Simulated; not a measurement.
# Pb on Cu(110), ontop start, 2x2 cell: work function, bands and core levels, part 2 of 3

Wanted: core-level shifts and unfolded surface bands for Pb on Cu(110), ontop start, 2x2 cell. Spin–orbit coupling is left out of the bands throughout.

DFT, PBE, plane-wave PAW, scalar-relativistic; PAW set soft_1.

So far, work function, upper face (eV): step 2 (the clean face) 4.39; step 3 (relaxation) 4.06.

### 4. Layer-resolved bands, DOS and potential

This is the main run. States are solved along the surface zone's path and weighed by where they lie along the normal, since photoemission sees the top layers. The cell holds 4 small cells, so the bands are unfolded.

input.yaml

```yaml
crystal:
  lattice:
    - [7.26, 0.0, 0.0]
    - [0.0, 5.1335952314, 0.0]
    - [0.0, 0.0, 22.7835952314]
  atoms:
    - { symbol: Pb, position: [0.2503013251, 0.0, 0.6226731258] }
    - { symbol: Cu, position: [-0.029725415, 0.0, 0.551256128] }
    - { symbol: Cu, position: [0.5299657934, 0.0, 0.5512472266] }
    - { symbol: Cu, position: [0.0004428011, 0.5, 0.5537053609] }
    - { symbol: Cu, position: [0.4996641924, 0.5, 0.5536841504] }
    - { symbol: Cu, position: [0.2500102854, 0.2484258182, 0.5014242898] }
    - { symbol: Cu, position: [0.7500674379, 0.2589020023, 0.4969267061] }
    - { symbol: Cu, position: [0.2500102854, 0.7515741818, 0.5014242898] }
    - { symbol: Cu, position: [0.7500674379, 0.7410979977, 0.4969267061] }
    - { symbol: Cu, position: [0.0, 0.0, 0.441844121] }
    - { symbol: Cu, position: [0.5, 0.0, 0.441844121] }
    - { symbol: Cu, position: [0.0, 0.5, 0.441844121] }
    - { symbol: Cu, position: [0.5, 0.5, 0.441844121] }
    - { symbol: Cu, position: [0.25, 0.25, 0.38551417] }
    - { symbol: Cu, position: [0.75, 0.25, 0.38551417] }
    - { symbol: Cu, position: [0.25, 0.75, 0.38551417] }
    - { symbol: Cu, position: [0.75, 0.75, 0.38551417] }
    - { symbol: Cu, position: [0.0, 0.0, 0.329184219] }
    - { symbol: Cu, position: [0.5, 0.0, 0.329184219] }
    - { symbol: Cu, position: [0.0, 0.5, 0.329184219] }
    - { symbol: Cu, position: [0.5, 0.5, 0.329184219] }
kpoints:
  mp_grid: { grid: [6, 8, 1] }
scf:
  occupations: { method: fermi_dirac, width: 0.05 }
  n_extra_bands: 20
hamiltonian:
  xc: pbe
  pseudopotentials: { kind: paw, paw: { folder: soft_1 } }
output:
  forces: true
  write_potential: true
  volumetric_format: []
  dos:
    projected:
      site_lists:
        adsorbate: [0]
        layer_1: [1, 2, 3, 4]
        layer_2: [5, 6, 7, 8]
        layer_3: [9, 10, 11, 12]
        other_layers: [13, 14, 15, 16, 17, 18, 19, 20]
    de: 0.05
    e_range: [-30, 12]
    method: { smearing: { sigma: 0.15, scheme: gaussian } }
  eigenstates:
    kpoints:
      - [0.0, 0.0, 0.0]
      - [-0.125, 0.0, 0.0]
      - [-0.25, 0.0, 0.0]
      - [-0.375, 0.0, 0.0]
      - [0.5, 0.0, 0.0]
      - [0.375, 0.0, 0.0]
      # [... 9 more points ...]
      - [0.0, -0.2, 0.0]
      - [0.0, -0.1, 0.0]
    e_range: [-8.0, 4.0]
    unfold:
      supercell_matrix: [[2, 0, 0], [0, 2, 0], [0, 0, 1]]
      layers:
        axis: 3
        edges: [0.153619, 0.387339, 0.441444, 0.510414, 0.588188, 0.798237]
efield:
  axis: 3
  dipole_correction: true
```

Started as:

```sh
> dft run input.yaml --threads 8 --pin off --max-ram 40960MiB --backend cuda --events-out ev --progress --plain --runs-dir out
```

Wall time 9.1 s (1 × NVIDIA GB200 with 8 threads of Arm Neoverse V2, shared host); peak memory 3.5 GiB.

This step gave:

```
free energy                                    : -144405.6229 eV
energy at zero smearing                        : -144405.5864 eV
smearing term TS                               : 0.07305 eV
Fermi energy                                   : 2.090 eV
share of occupied states in no projected shell : 0.0123 of the occupied states in the window
DOS at the Fermi level                         : 8.499 states/eV/cell
work function, upper face                      : 4.045 eV
work function, lower face                      : 4.302 eV
```

A(k,E), total over k along the path and E. Zero: Fermi level.

Ten even steps from '0' (0.0 eV⁻¹) to '9' (11.8 eV⁻¹), each cell a mean:
```
0000011111200001000000010110000000000
0000010011000000000000000110001000000
0001000000000000100001001101000101000
0110001000000000111110110000100000110
0000111000000000010001100000010000000
0001010110000000011211000000001001000
0110100000000000002222222222101111200
2110100000000010011110000000210111122
1212111111111111210000000000012212221
9876666666555568877776666666533345689
7788888888999999888778877666798778887
7788887887777765444456655555556898777
8888777766655544444444567788888888888
3332223344565555554444444555666543333
0112233333333444444444444433333332110
2222322222211111234444432222221122222
2111000000000011111000000000012211122
0111000000000100100000000000000012100
2000000000010001000000000000000000122
0100000010000010000000000000000000000
0010000000000100000000000000000000000
0001000000001000000000000000000000000
```
Columns: k along the path (Å⁻¹) from 0 to 4.18 (not evenly spaced); rows upwards: E (eV) from -7.7 to 3.28.

A(k,E), top over k along the path and E. Zero: Fermi level.

Values in eV⁻¹, 12 rows by 16 columns, each cell a mean:
```
0.11 0.16 0.36 0.37 0.33 0.08 0.11 0.16 0.19 0.13 0.15 0.23 0.18 0.12 0.09 0.09
0.04 0.08 0.09 0.18 0.10 0.11 0.09 0.08 0.08 0.09 0.13 0.09 0.10 0.16 0.09 0.04
0.09 0.14 0.14 0.12 0.13 0.14 0.10 0.09 0.08 0.16 0.08 0.06 0.10 0.14 0.15 0.09
0.22 0.17 0.12 0.08 0.10 0.07 0.09 0.15 0.20 0.12 0.12 0.12 0.10 0.11 0.21 0.23
0.24 0.12 0.10 0.14 0.12 0.13 0.11 0.08 0.06 0.04 0.04 0.05 0.09 0.12 0.13 0.24
0.13 0.17 0.13 0.10 0.10 0.09 0.09 0.09 0.09 0.09 0.09 0.09 0.10 0.12 0.14 0.13
0.11 0.11 0.11 0.10 0.09 0.11 0.12 0.10 0.09 0.08 0.06 0.06 0.08 0.12 0.12 0.11
0.05 0.05 0.05 0.05 0.06 0.07 0.06 0.05 0.05 0.04 0.04 0.04 0.05 0.06 0.06 0.05
0.06 0.05 0.03 0.02 0.02 0.02 0.02 0.02 0.02 0.02 0.02 0.02 0.02 0.03 0.06 0.07
0.02 0.02 0.02 0.01 0.01 0.02 0.02 0.01 0.01 0.01 0.01 0.01 0.01 0.02 0.02 0.02
0.04 0.03 0.02 0.02 0.02 0.01 0.01 0.02 0.01 0.01 0.01 0.01 0.01 0.01 0.02 0.04
0.00 0.02 0.02 0.00 0.00 0.01 0.01 0.00 0.00 0.01 0.00 0.00 0.00 0.01 0.01 0.00
```
Columns: k along the path (Å⁻¹) from 0 to 4.18 (not evenly spaced); rows upwards: E (eV) from -7.7 to 3.28.

A(k,E), middle over k along the path and E. Zero: Fermi level.

Ten even steps from '0' (0.01 eV⁻¹) to '9' (3.24 eV⁻¹), each cell a mean:
```
0000000000100001000000000000000000000
0000000011000000000000000000000000000
0000000000000000100000001001000000000
0000001000000000100000000000000000000
0000000000000000010000000000000000000
0000010000000000011110000000001000000
0000100000000000002222222212000100100
1000000000000000011111000000110111011
1111000111111000120000000000012111211
6554444444433456766665445565322233456
6677777666788888777766665555665556766
6677777777776654322345654444456666666
9999888776655433333333467776677789999
4432223444566555543333333455777654444
0112222222345666555555555544334431110
1123333333321112345666654433331122211
2121000000000011121110001111113311122
0210000000000100100000000000000023110
3000000000000001000000000000000000233
0100000000000010000000000000000000000
0010000000000100000000000000000000000
0001000000001000000000000000000000000
```
Columns: k along the path (Å⁻¹) from 0 to 4.18 (not evenly spaced); rows upwards: E (eV) from -7.7 to 3.28.

A(k,E), bottom over k along the path and E. Zero: Fermi level.

Ten even steps from '0' (0.01 eV⁻¹) to '9' (4.37 eV⁻¹), each cell a mean:
```
0000011111100001000000010000000000000
0000000000000000000000000110001010000
0001000000000000100001002101000111000
1220000000000000021210110000100010221
1000111000110000000011100000010000001
0001010111000000002211000000001001000
0010000000000000001111111111001110100
2110100000000010010000000000110111012
1212111111111100210000000110012211211
9987777777766678777877667666643345799
6677777777889998777777776666799878866
6677876666666654433344444444445787766
5555555444445433344434445677787655555
2111122223344455444444444333333322222
0011222222221122222222222222112222000
2222111111100001112222111111100011222
1100000000000010000000000000000100111
0110000000000100000000000000000001000
1000000000010000000000000000000000011
0000000011000000000000000000000000000
0000000000000000000000000000000000000
0000000000000000000000000000000000000
```
Columns: k along the path (Å⁻¹) from 0 to 4.18 (not evenly spaced); rows upwards: E (eV) from -7.7 to 3.28.

Peaks of A(k,E) at the labelled points: for each region the eleven nearest the zero at most, each over 6 % of that point's highest, less those above the energy where the solved bands run out; weight and spread sum the levels within three half widths or 0.3 eV, so near peaks share levels. Peaks of the spectral function, the first 40 of 176 rows:

```csv
point,weight on,E (eV),A (1/eV),weight near the peak,rms spread of levels (eV)
X,total,-5.08,3.587,0.954,0
X,total,-4.74,3.723,1.991,0.124
X,total,-4.5,4.111,2.024,0.128
X,total,-3.42,6.833,2.243,0.078
X,total,-2.86,15.6,6.442,0.091
X,total,-2.36,10.9,5.268,0.134
X,total,-2.12,9.809,5.356,0.154
X,total,-1.6,14.72,7.779,0.118
X,total,-1.5,14.29,8.192,0.141
X,total,-0.44,4.88,1.701,0.047
X,total,1.34,3.217,0.981,0.005
X,top,-4.76,0.187,0.062,0.046
X,top,-2.88,0.161,0.07,0.095
X,top,-2.34,0.119,0.056,0.164
X,top,-1.68,0.182,0.086,0.113
X,top,-1.1,0.158,0.057,0.08
X,top,-0.38,1.207,0.39,0.026
X,top,0.26,0.097,0.017,0.013
X,top,0.68,0.203,0.059,0.009
X,top,1.34,0.098,0.028,0.018
X,top,2.3,0.088,0.025,0.039
X,top,3.16,0.264,0.101,0.062
X,middle,-6.02,1.602,0.748,0.088
X,middle,-5.88,1.479,0.748,0.088
X,middle,-5.08,1.072,0.294,0
X,middle,-4.74,0.813,0.351,0.12
X,middle,-4.5,0.659,0.362,0.13
X,middle,-3.42,2.231,0.732,0.074
X,middle,-2.86,4.824,2.124,0.094
X,middle,-2.38,2.442,1.08,0.131
X,middle,-2.1,2.038,1.123,0.158
X,middle,-1.62,3.978,1.685,0.097
X,middle,-0.42,0.862,0.301,0.055
X,bottom,-6.02,0.655,0.32,0.088
X,bottom,-5.86,0.707,0.32,0.088
X,bottom,-5.08,0.98,0.268,0
X,bottom,-4.5,2.22,0.735,0.075
X,bottom,-3.44,1.384,0.419,0.054
X,bottom,-2.86,4.104,1.544,0.079
X,bottom,-2.36,3.726,1.882,0.133
```

The DOS has structure finer than the step of the table below, so its rows give means over 1 eV, whole bins alone (the curve runs from -18.7 to 4.38 eV). Peaks (eV: height): total -16.7: 35.0, -2.7: 81.3, -1.6: 100; Cu 3d -2.7: 78.0, -1.6: 98.3; Cu 4s -6.0: 3.57, -5.5: 3.82, -4.4: 4.39, 1.0: 3.65; Cu 4p* 1.4: 3.09, 2.3: 4.16, 3.4: 6.25; Pb 6p -2.4: 0.616, -0.4: 1.18, 0.1: 1.39, 3.3: 0.766.

* holds the states left over by the projection beside any projected weight of its own. The DOS by E, zero at the Fermi level; means over each step; values in states/eV/cell:

```csv
E (eV),total,Cu 3d,Cu 4s,Cu 4p*,Pb 6p,Pb 6s,Pb 5d
-18,0,0,0,0,0,0,0
-17,9.68,0.0125,0.0121,3.2e-4,3.1e-4,4.9e-5,9.66
-16,0.316,4.1e-4,3.5e-4,8.6e-6,7.3e-6,0,0.316
-15,0,0,0,0,0,0,0
-14,0,0,0,0,0,0,0
-13,0,0,0,0,0,0,0
-12,0,0,0,0,0,0,0
-11,0,0,0,0,0,0,0
-10,0,0,1.0e-5,0,0,8.1e-6,0
-9,1.92,0.0549,0.682,0.0115,0.0249,1.15,0.00100
-8,1.60,0.0399,1.26,0.0170,0.00187,0.281,2.0e-4
-7,1.86,0.113,1.65,0.0322,0.00418,0.0617,3.7e-4
-6,4.12,0.725,3.14,0.107,0.0318,0.121,0.00106
-5,9.46,5.55,3.58,0.200,0.0796,0.0479,0.00225
-4,34.5,30.9,2.85,0.475,0.194,0.0679,0.00502
-3,65.1,62.3,1.56,0.801,0.361,0.0747,0.00628
-2,83.0,80.6,1.43,0.457,0.474,0.0600,0.00440
-1,18.8,14.8,2.84,0.473,0.690,0.0308,7.7e-4
0,7.57,2.03,2.90,1.50,1.14,0.00581,4.6e-4
1,7.33,1.03,3.01,2.39,0.892,0.00999,5.9e-4
2,6.69,0.533,2.57,3.04,0.532,0.0152,5.2e-4
3,6.92,0.305,1.83,4.28,0.479,0.0239,4.9e-4
```

Simulated valence spectra by photon energy, shown to 13 eV, since a deeper line would dwarf them at some energies; the 100 % can be that line's tail at the edge; this run's widths, added to any smearing of the DOS itself: Gaussian 0.15 eV, Lorentzian 0.2 eV. Intensity against binding energy, zero at the Fermi level; values in % of the maximum within 13 eV:

```csv
binding energy (eV),21.2 eV,60 eV,1486.7 eV,5950 eV
-1.0,0.789,0.752,0.790,1.26
-0.5,1.25,1.14,1.23,2.32
0.0,4.22,3.08,3.89,13.9
0.5,8.50,6.42,7.97,26.6
1.0,15.8,14.1,15.9,32.7
1.5,76.9,74.5,77.9,81.1
2.0,96.6,96.8,96.1,97.5
2.5,83.3,83.9,82.6,86.3
3.0,75.3,75.4,75.2,78.0
3.5,53.9,54.3,53.9,58.7
4.0,40.3,40.1,41.0,50.9
4.5,21.4,21.1,22.7,38.5
5.0,7.55,7.39,8.79,23.8
5.5,3.54,3.39,4.82,20.4
6.0,2.05,1.91,3.27,18.2
6.5,1.17,1.11,2.04,12.2
7.0,0.782,0.734,1.48,9.83
7.5,0.644,0.559,1.29,9.84
8.0,0.698,0.482,1.40,13.0
8.5,1.08,0.475,1.54,18.1
9.0,1.21,0.469,1.81,22.3
9.5,0.269,0.246,0.372,2.55
10.0,0.182,0.214,0.254,1.20
10.5,0.149,0.200,0.219,0.928
11.0,0.127,0.194,0.203,0.857
11.5,-,0.195,0.198,0.873
12.0,-,0.203,0.202,0.951
12.5,-,0.221,0.215,1.09
```

Maxima picked by a test of local sharpness, so broad peaks and shoulders can be missing; peaks within 0.45 eV of a curve's cut are left out. Valence peaks, by row:

```csv
photon energy (eV),binding energy (eV),height (% of the maximum within 13 eV),main shell,its share (%)
21.2,2.7,86.83,Cu 3d,98.57
21.2,1.75,100,Cu 3d,98.98
60,16.75,140.3,Pb 5d,99.94
60,2.7,87.05,Cu 3d,99.77
60,1.8,100,Cu 3d,99.85
1487,16.75,126.6,Pb 5d,99.93
1487,2.7,86.47,Cu 3d,98.62
1487,1.75,100,Cu 3d,99.05
5950,16.75,927.3,Pb 5d,99.98
5950,8.75,33.03,Pb 6s,81.92
5950,8.05,13.21,Cu 4s,51.67
5950,6.05,18.28,Cu 4s,78.27
5950,2.7,89.86,Cu 3d,85.14
5950,1.75,100,Cu 3d,89.07
```

The planar mean, electrostatic potential oscillates, so the rows of the table below give means over windows of 1.28 Å about each position, cut where the curve ends. Its maxima inside the range that stand out by 2 % of the span (Å: eV): 8.1: -7.35, 9.4: -7.59, 10.7: -7.25, 12.0: -8.74. Its minima: 7.5: -10.9, 8.8: -11.4, 10.1: -11.5, 11.4: -11.5, 12.5: -11.3.

From the Fermi level. Table of planar mean, electrostatic potential by z; means over each step:

z (Å), planar mean, electrostatic potential (eV) and a bar from the least value:
```
     0.64        4.3 ##############################
     1.92        4.3 ##############################
     3.20        4.3 ##############################
     4.48        4.3 ##############################
     5.76        3.9 #############################
     7.04       -4.8 ###########
     8.32       -9.4 #
     9.60       -9.5 #
    10.88       -9.3 #
    12.16      -10.0 
    13.44       -2.9 ###############
    14.72        0.9 #######################
    16.00        3.8 #############################
    17.28        4.0 #############################
    18.56        4.0 #############################
    19.84        4.0 #############################
    21.12        4.1 ##############################
    22.40        4.2 ##############################
```

Shapes are the site's partial DOS without matrix elements, which overweights lines from ligand s bands. Intensity, Cu L-alpha against emission energy less the core level's binding energy, zero at the Fermi level; read off at these points:

```csv
emission energy less the core level's binding energy (eV),"intensity, Cu L-alpha (% of the unpolarised maximum)"
-18.50,0.113
-18.00,0.122
-17.50,0.133
-17.00,0.150
-16.50,0.160
-16.00,0.165
-15.50,0.174
-15.00,0.188
-14.50,0.204
-14.00,0.223
-13.50,0.245
-13.00,0.269
-12.50,0.299
-12.00,0.333
-11.50,0.373
-11.00,0.422
-10.50,0.482
-10.00,0.559
-9.50,0.666
-9.00,0.817
-8.50,0.983
-8.00,1.19
-7.50,1.51
-7.00,2.02
-6.50,2.92
-6.00,4.56
-5.50,7.89
-5.00,15.4
-4.50,29.5
-4.00,47.8
-3.50,66.9
-3.00,85.3
-2.50,97.0
-2.12,99.9
-2.00,98.7
-1.50,75.4
-1.00,36.9
-0.50,15.7
0.00,7.86
0.50,4.36
1.00,2.78
```

Shapes are the site's partial DOS without matrix elements, which overweights lines from ligand s bands. Emission peaks, by row:

```csv
line,energy (eV),height (%)
Cu L-alpha,-2.15,100
```

The spectra weight each projected shell by its atomic cross section (Dirac–Hartree–Slater) and angular factor, for unpolarised light with the analyser at 54.7° from the beam. Broadening, on top of any smearing of the DOS itself: a Gaussian of 0.15 eV and a Lorentzian of 0.2 eV plus 0 times the binding energy (full widths), Fermi edge at 300 K. Each atom is damped by exp[−depth/(λ cos θ)], θ = 0° from the normal, λ from the universal curve. Curves are cut 10 eV under the photon energy, above any shell that the free atom's threshold puts out of reach, or at the lower edge of the window: 11.2 eV at 21.2 eV, 18.8 eV at 60 eV, 18.8 eV at 1486.7 eV and 18.8 eV at 5950 eV. A star in tables and legends marks shells that hold the states left over by the projection (1.2 % of the filled ones), a stand-in for orbitals that the files don't project on. Dipole terms alone, which is rough above 3 keV; no background, satellites or final-state effects.

How the area divides among the shells (%):

```csv
shell,21.2 eV,60 eV,1486.7 eV,5950 eV
Pb 6s,0.5,0.0,0.5,3.3
Pb 6p,2.2,0.1,0.4,2.2
Pb 5d,0.0,23.7,21.3,58.4
Cu 4s,0.3,0.2,2.8,10.8
Cu 3d,96.8,75.9,74.9,25.1
```

Regions along c: top from 13.4 to 18.2 Å, middle from 10.1 to 11.6 Å, bottom from 3.5 to 8.8 Å. The top region begins above the slab's first layer, so it holds the added atoms alone, and the space between regions isn't listed.

The largest force component on a free atom is 0.032 eV/Å, a little over the usual target of 0.03 eV/Å. At the Fermi level the DOS is 8.50 states/eV a cell.

### 5. A slab without images along the normal

Cutting the Coulomb interaction along the normal removes the images by another route.

Edit input.yaml of step 4 so:

```diff
@@ -27,2 +27,3 @@
     - { symbol: Cu, position: [0.5, 0.5, 0.329184219] }
+  periodic: [true, true, false]
 kpoints:
@@ -50,21 +51 @@
     method: { smearing: { sigma: 0.15, scheme: gaussian } }
-  eigenstates:
-    kpoints:
-      - [0.0, 0.0, 0.0]
-      - [-0.125, 0.0, 0.0]
-      - [-0.25, 0.0, 0.0]
-      - [-0.375, 0.0, 0.0]
-      - [0.5, 0.0, 0.0]
-      - [0.375, 0.0, 0.0]
-      # [... 9 more points ...]
-      - [0.0, -0.2, 0.0]
-      - [0.0, -0.1, 0.0]
-    e_range: [-8.0, 4.0]
-    unfold:
-      supercell_matrix: [[2, 0, 0], [0, 2, 0], [0, 0, 1]]
-      layers:
-        axis: 3
-        edges: [0.153619, 0.387339, 0.441444, 0.510414, 0.588188, 0.798237]
-efield:
-  axis: 3
-  dipole_correction: true
```

The job ended after 5.8 s (1 × NVIDIA GB200 with 8 threads; peak memory 2.1 GiB).

This step gave:

* Fermi energy: -4.174 eV

The planar mean, electrostatic potential oscillates, so the rows of the table below give means over windows of 1.34 Å about each position, cut where the curve ends. Its maxima inside the range that stand out by 2 % of the span (Å: eV): 8.2: -7.38, 9.4: -7.65, 10.7: -7.21, 12.0: -8.80. Its minima: 7.6: -10.8, 8.8: -11.5, 10.1: -11.5, 11.4: -11.4, 12.5: -11.2.

From the Fermi level. Planar mean, electrostatic potential against z; means over each step:

```csv
z (Å),"planar mean, electrostatic potential (eV)"
0.67,4.30
2.01,4.30
3.35,4.30
4.69,4.27
6.03,3.34
7.37,-7.38
8.71,-9.38
10.05,-9.40
11.39,-9.66
12.73,-8.09
14.07,-0.530
15.41,2.98
16.75,4.01
18.09,4.04
19.43,4.05
20.77,4.05
22.11,4.05
23.45,4.05
24.79,4.05
26.13,4.05
27.47,4.05
28.81,4.08
30.15,4.28
31.49,4.30
32.83,4.30
34.17,4.30
35.51,4.30
36.85,4.30
```

Side by side:

```csv
quantity,this run,base run,difference
"work function, upper face (eV)",4.0454,4.0448,6.0e-4
"work function, lower face (eV)",4.3018,4.3023,-5.0e-4
DOS at the Fermi level (states/eV/cell),8.4993,8.4991,2.0e-4
```

The work function move by 0.00 eV at most against the base run, so this change doesn't matter for them.

### 6. Z+1 stand-in on atom 2

System of this step: ZnCu19Pb. The cell holds 21 atoms: 1 Pb, 1 Zn and 19 Cu. Its edges and angles: a = 7.260 Å, b = 5.134 Å, c = 22.784 Å, α = 90.0°, β = 90.0°, γ = 90.0°. It derives from Cu. Regions: ad, 1 atom (1 Pb); L1, 4 atoms (1 Zn and 3 Cu); L2, 4 atoms (4 Cu); L3, 4 atoms (4 Cu); rest, 8 atoms (8 Cu). Vacuum lies along c.

An atom with a screened core hole acts much like the next element, so total energies with that element on different sites give core-level shifts.

Edit input.yaml of step 5 so:

```diff
@@ -7,3 +7,3 @@
     - { symbol: Pb, position: [0.2503013251, 0.0, 0.6226731258] }
-    - { symbol: Cu, position: [-0.029725415, 0.0, 0.551256128] }
+    - { symbol: Zn, position: [-0.029725415, 0.0, 0.551256128] }
     - { symbol: Cu, position: [0.5299657934, 0.0, 0.5512472266] }
@@ -27,3 +27,2 @@
     - { symbol: Cu, position: [0.5, 0.5, 0.329184219] }
-  periodic: [true, true, false]
 kpoints:
@@ -32,3 +31,3 @@
   occupations: { method: fermi_dirac, width: 0.05 }
-  n_extra_bands: 20
+  n_extra_bands: 18
 hamiltonian:
@@ -40,12 +39,4 @@
   volumetric_format: []
-  dos:
-    projected:
-      site_lists:
-        adsorbate: [0]
-        layer_1: [1, 2, 3, 4]
-        layer_2: [5, 6, 7, 8]
-        layer_3: [9, 10, 11, 12]
-        other_layers: [13, 14, 15, 16, 17, 18, 19, 20]
-    de: 0.05
-    e_range: [-30, 12]
-    method: { smearing: { sigma: 0.15, scheme: gaussian } }
+efield:
+  axis: 3
+  dipole_correction: true
```

The job ended after 6.2 s (1 × NVIDIA GB200 with 8 threads; peak memory 1.7 GiB; 17 s of CPU time).

Numbers from this step:

| Property | Result |
| --- | --- |
| free energy | -141099.8434 eV |
| energy at zero smearing | -141099.8104 eV |
| smearing term TS | 0.06595 eV |
| Fermi energy | 2.062 eV |

(Continued in part 3 of 3.)

[Logs are printed without paths, hosts, clocks, repeated set-up lines and the standing remarks that a program may print on its own settings, such as how far it seeks lower states.]

[Hosts, paths, dates, database ids (printed as entryN), source tags and the programs' standing remarks are cut or masked in the printed files.]

[Maps of the electrostatic potential energy from the program leave out the sawtooth potential of an applied field or a dipole correction, so their vacuum need not be flat; work functions include it.]
